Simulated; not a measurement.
# Cl-GeGe-Cl chair monolayer: dipole of the cell against applied field, fitted and tested on a withheld row

System: Cl-GeGe-Cl chair monolayer, 2 Cl and 2 Ge in the cell. Cell as run: a = 4.148, b = 4.148, c = 23.051 Å, angles 90.0, 90.0, 120.0°, 4 atoms. From the study “Cl-GeGe-Cl chair monolayer in a perpendicular field”.

Method: plane-wave DFT, PBE-D3(BJ), built-in PAW; response to a field along the normal, atoms held. Semilocal functionals give gaps that are too small, and excitons are not included. The field series itself is without spin-orbit coupling.

Computed values, one withheld:

```tsv
applied field (V/Å)	dipole of the cell (e·Å)
-0.2	-0.0943
-0.1	-0.0472
0	0.0000
0.1	0.0472
0.2	0.0943
0.35	?
```

**Question.** Choose a law, fit it, and give the withheld dipole of the cell (applied field = 0.35 V/Å).

**Law.** In a weak field the induced dipole is proportional to the field, so the points should lie on a straight line whose intercept is the permanent dipole. In symbols, p = c0 + c1 F, with dipole of the cell in e·Å.

**Fit.** Least squares on 5 rows: the means are -5.5511e-18 for F and 0 for the value; the sums about the means are Sxx = 0.1 and Sxy = 0.04716. So c1 = Sxy/Sxx = 0.4716 and c0 = 0 − c1 × (-5.5511e-18) = 0.

```tsv
applied field (V/Å)	computed	fit	computed − fit
-0.2	-0.0943	-0.09432	0.00002
-0.1	-0.0472	-0.04716	-0.00004
0	0.0000	0.00000	0.00000
0.1	0.0472	0.04716	0.00004
0.2	0.0943	0.09432	-0.00002
```

The slope, 0.472 e Å²/V, is the response of the cell; times 14.40 eV Å it is a polarisability volume α of 6.79 Å³. Over the cell's area of 14.9 Å², 4πα/A = 5.73 Å, which in a slab model is d (1 − 1/ε).

**Prediction.** At applied field = 0.35 V/Å the law predicts 0.16506 e·Å. The computed value is 0.1651 e·Å, within one unit of its last digit of the prediction. The row lies beyond the fitted rows, so this is an extrapolation. The miss is of the size of the rounding of the printed values.

Measured cost of this study's runs, whether or not they are used above (PBE-D3(BJ), GeCl, 4 atoms, k-mesh 12×12×1, cutoff 420 eV), all on 4 threads of Arm Neoverse V2, shared host:

| run | runs | wall time |
| --- | --- | --- |
| SCF, bands and DOS | 2 | 19 to 20 s each |
| SCF and bands | 4 | 9.5 to 9.9 s each |

[Logs are printed without paths, hosts, clocks, repeated set-up lines and the standing remarks that a program may print on its own settings, such as how far it seeks lower states.]

[Hosts, paths, dates, database ids (printed as entryN), source tags and the programs' standing remarks are cut or masked in the printed files.]

[Maps of the electrostatic potential energy from the program leave out the sawtooth potential of an applied field or a dipole correction, so their vacuum need not be flat; planar profiles and work functions include it.]
